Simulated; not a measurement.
# The complex V_N-V_Al in AlN (F-43m) at charge −2, part 2 of 2

Aim: the structure, spin and electronic states of V_N-V_Al in AlN (F-43m) with charge −2. The model is a cell of 54 host atoms with 1 N and 1 Al taken out.

Plane-wave PAW DFT, r2SCAN, HSE06 and PBE0; relaxation and single points of a defect supercell at fixed charge in a uniform background.

So far, integral of the absolute spin density (μB): step 4 (single point on the relaxed structure) 2.17.

### Step 5. Single point on the relaxed structure, PBE0

PBE0 on the same structure is run to see how far the result rests on the functional.

Contents of qm2_M2.hyb2/input.yaml:

```yaml
crystal:
  checkpoint: "../qm2_M2.hrelax.run"
  host: checkpoint
total_charge: -2
basis:
  ecutwfc: 420
  xc_grid: 2
hamiltonian:
  xc: pbe0
  pseudopotentials: { kind: paw, paw: { folder: soft_1 } }
kpoints:
  mp_grid: { grid: [2, 2, 2], shift: [0.5, 0.5, 0.5] }
magnetization:
  spin_polarized: true
  initial_magnetization: 2
  spin_locking: { lock_magnetization: hard }
scf:
  occupations: { method: fixed }
  max_iter: 100
output:
  forces: true
  charged_corrections:
    epsilon: 4.64
    static_epsilon: 8.51
    defect_position: [0.375, 0.375, 0.541667]
  eigenvalues: true
checkpoint:
  read: "../qm2_M2.hrelax.run"
  write: "../qm2_M2.hyb2.run"
  compress: false
  write_wavefunctions: false
  write_every: 100000
```

Started as:

```console
> dft run input.yaml --threads 8 --pin off --max-ram 18841MiB --backend cpu --events-out ev --progress --plain --runs-dir out
```

Wall time 5.9 min (8 threads of Arm Neoverse V2, shared host); peak memory 9.2 GiB.

Under PBE0 at a 2×2×2 shifted mesh the largest force component on this structure is 0.37 eV/Å, so it isn't at rest in these settings.

The largest moments in the atoms' spheres: N12 0.55, N24 0.05, N42 0.04, N52 0.04, N28 0.04, N44 0.03 μB.

### Step 6. A variation

A result that moves with a numerical setting isn't converged in it, so settings are changed against the first run's last step.

Contents of qm2_M2.relax.try0/input.yaml:

```yaml
crystal:
  lattice:
    - [0.0, 6.55418986, 6.55418986]
    - [6.55418986, 0.0, 6.55418986]
    - [6.55418986, 6.55418986, 0.0]
  atoms:
    - { symbol: Al, position: [-0.000394, -0.000517, -0.000553] }
    - { symbol: "N", position: [0.08231, 0.082127, 0.084615] }
    - { symbol: Al, position: [-0.000534, -0.000542, 0.333774] }
    - { symbol: "N", position: [0.082952, 0.082975, 0.416952] }
    - { symbol: Al, position: [-0.001027, -0.000508, 0.666849] }
    - { symbol: "N", position: [0.082637, 0.082545, 0.749866] }
    - { symbol: Al, position: [-0.000409, 0.331266, 0.001581] }
    - { symbol: "N", position: [0.082518, 0.415657, 0.084364] }
    - { symbol: Al, position: [0.000678, 0.331844, 0.333775] }
    - { symbol: "N", position: [0.08517, 0.415253, 0.416121] }
    - { symbol: Al, position: [0.000177, 0.331813, 0.665202] }
    - { symbol: "N", position: [0.054883, 0.425646, 0.759199] }
    - { symbol: Al, position: [-0.000441, 0.665632, -0.000566] }
    - { symbol: "N", position: [0.082831, 0.749418, 0.083112] }
    - { symbol: Al, position: [0.001964, 0.664915, 0.333457] }
    - { symbol: "N", position: [0.089765, 0.7461, 0.415395] }
    - { symbol: Al, position: [0.003199, 0.667544, 0.664416] }
    - { symbol: "N", position: [0.082707, 0.750937, 0.750617] }
    - { symbol: Al, position: [0.33284, 0.000723, -0.002627] }
    - { symbol: "N", position: [0.415526, 0.082674, 0.084039] }
    - { symbol: Al, position: [0.332061, 0.000786, 0.33331] }
    - { symbol: "N", position: [0.415456, 0.084673, 0.415906] }
    - { symbol: Al, position: [0.333606, 0.00072, 0.666143] }
    - { symbol: "N", position: [0.423113, 0.06079, 0.756854] }
    - { symbol: Al, position: [0.335041, 0.334878, -0.008203] }
    - { symbol: "N", position: [0.416067, 0.41598, 0.082684] }
    - { symbol: Al, position: [0.337568, 0.336593, 0.332621] }
    - { symbol: "N", position: [0.42333, 0.424713, 0.754764] }
    - { symbol: Al, position: [0.334054, 0.665884, -0.002217] }
    - { symbol: "N", position: [0.414398, 0.75095, 0.080607] }
    - { symbol: Al, position: [0.35307, 0.650164, 0.331326] }
    - { symbol: "N", position: [0.412567, 0.754822, 0.419679] }
    - { symbol: Al, position: [0.334913, 0.661864, 0.668471] }
    - { symbol: "N", position: [0.416147, 0.751522, 0.748624] }
    - { symbol: Al, position: [0.665251, -0.000292, -0.000752] }
    - { symbol: "N", position: [0.749562, 0.082592, 0.083027] }
    - { symbol: Al, position: [0.664887, 0.001814, 0.333518] }
    - { symbol: "N", position: [0.746451, 0.089401, 0.415198] }
    - { symbol: Al, position: [0.663079, 0.004855, 0.665456] }
    - { symbol: "N", position: [0.750424, 0.082887, 0.750497] }
    - { symbol: Al, position: [0.665623, 0.333592, -0.001717] }
    - { symbol: "N", position: [0.750924, 0.414413, 0.080522] }
    - { symbol: Al, position: [0.649508, 0.352504, 0.332154] }
    - { symbol: "N", position: [0.754685, 0.412512, 0.419879] }
    - { symbol: Al, position: [0.66066, 0.33477, 0.668564] }
    - { symbol: "N", position: [0.751427, 0.416254, 0.74892] }
    - { symbol: Al, position: [0.663566, 0.663962, 0.004549] }
    - { symbol: "N", position: [0.750609, 0.750571, 0.082344] }
    - { symbol: Al, position: [0.661896, 0.66199, 0.333389] }
    - { symbol: "N", position: [0.750395, 0.750022, 0.415103] }
    - { symbol: Al, position: [0.665684, 0.66633, 0.666622] }
    - { symbol: "N", position: [0.750827, 0.75025, 0.749916] }
  host:
    repeats: [3, 3, 3]
    atoms:
      - { symbol: Al, position: [0.0, 0.0, 0.0] }
      - { symbol: "N", position: [0.25, 0.25, 0.25] }
total_charge: -2
basis:
  ecutwfc: "200 eV"
  xc_grid: 2
hamiltonian:
  xc: r2scan
  pseudopotentials: { kind: paw, paw: { folder: soft_1 } }
kpoints:
  mp_grid: { grid: [1, 1, 1], shift: [0.25, 0.25, 0.25] }
magnetization:
  spin_polarized: true
  initial_magnetization: 2
  spin_locking: { lock_magnetization: hard }
scf:
  occupations: { method: fixed }
  initial_density: { chi_scale: 0.3 }
  max_iter: 100
output:
  forces: true
  charged_corrections:
    epsilon: 4.64
    static_epsilon: 8.51
    defect_position: [0.375, 0.375, 0.541667]
  eigenvalues: true
```

Wall time 5.5 s (8 threads); peak memory 0.67 GiB; 40 s of CPU time.

The run converged with other settings, drawn as a test and not checked for convergence; the results below rest on the first set.

What was changed: scf.initial_density.chi_scale = 0.3 and basis.ecutwfc = "200 eV" (was 500).

### Step 7. Summary of results

| Item | Value |
| --- | --- |
| charge | −2 |
| total moment | 2.00 μB, locked in the input |
| energy over the lowest state of this charge, uncorrected | 2.73 eV |
| energy gained in the first finished relaxation of this state as set up | 2.73 eV, from the randomly displaced start |
| largest displacement from the ideal sites (HSE06) | 0.24 Å, counted against the far atoms |
| atoms nearest to the centre (HSE06) | Al 2.28, Al 2.29, Al 2.35, N 2.51, N 2.51, N 2.61 Å |
| highest filled state at the first k-point | spin up, spread over 12 of 52 atoms |
| lowest empty state at the first k-point | 1.40 eV below it, spin down, spread over 3 of 52 atoms |
| largest moment in an atom's sphere | 0.54 μB on N12, 2.6 Å from the centre |
| largest moment in an atom's sphere | 0.55 μB on N12, 2.6 Å from the centre |

**Reading.** At charge −2 the cell relaxes by 2.73 eV from its start (a figure that depends in part on that start) in its first finished relaxation; after the last one (HSE06) atoms stand up to 0.24 Å from the ideal sites; at the first k-point the highest filled state is spread over 12 of 52 atoms and the lowest empty one lies 1.40 eV below it. Another run of this charge, with another spin or start, lies 2.73 eV lower under PBE0 at a 2×2×2 shifted mesh, so this is not the ground state. The energy fell by 2.730 eV from the randomly displaced start; against the sites as typed, N12 ends farthest off, by 0.21 Å, once the mean shift is taken out. Under HSE06, from the first step to the last the energy fell by 0.013 eV, and the largest move was 0.030 Å (N24). Under HSE06 at a 2×2×2 shifted mesh the largest force component on this structure is 0.34 eV/Å, so it isn't at rest in these settings. What this leaves open: the structures are those of HSE06; force components of up to 0.37 eV/Å remain in a run at the final settings.

[Logs are printed without paths, hosts, clocks, repeated set-up lines and the standing remarks that a program may print on its own settings, such as how far it seeks lower states.]

[Hosts, paths, dates, database ids (printed as entryN), source tags and the programs' standing remarks are cut or masked in the printed files.]

[A defect's name tells the site on which it was built; relaxed atoms can leave that site.]

[For some hosts the program warned that the k-mesh of the response run may be too coarse for force constants and the static dielectric constant; such warnings are not shown here.]
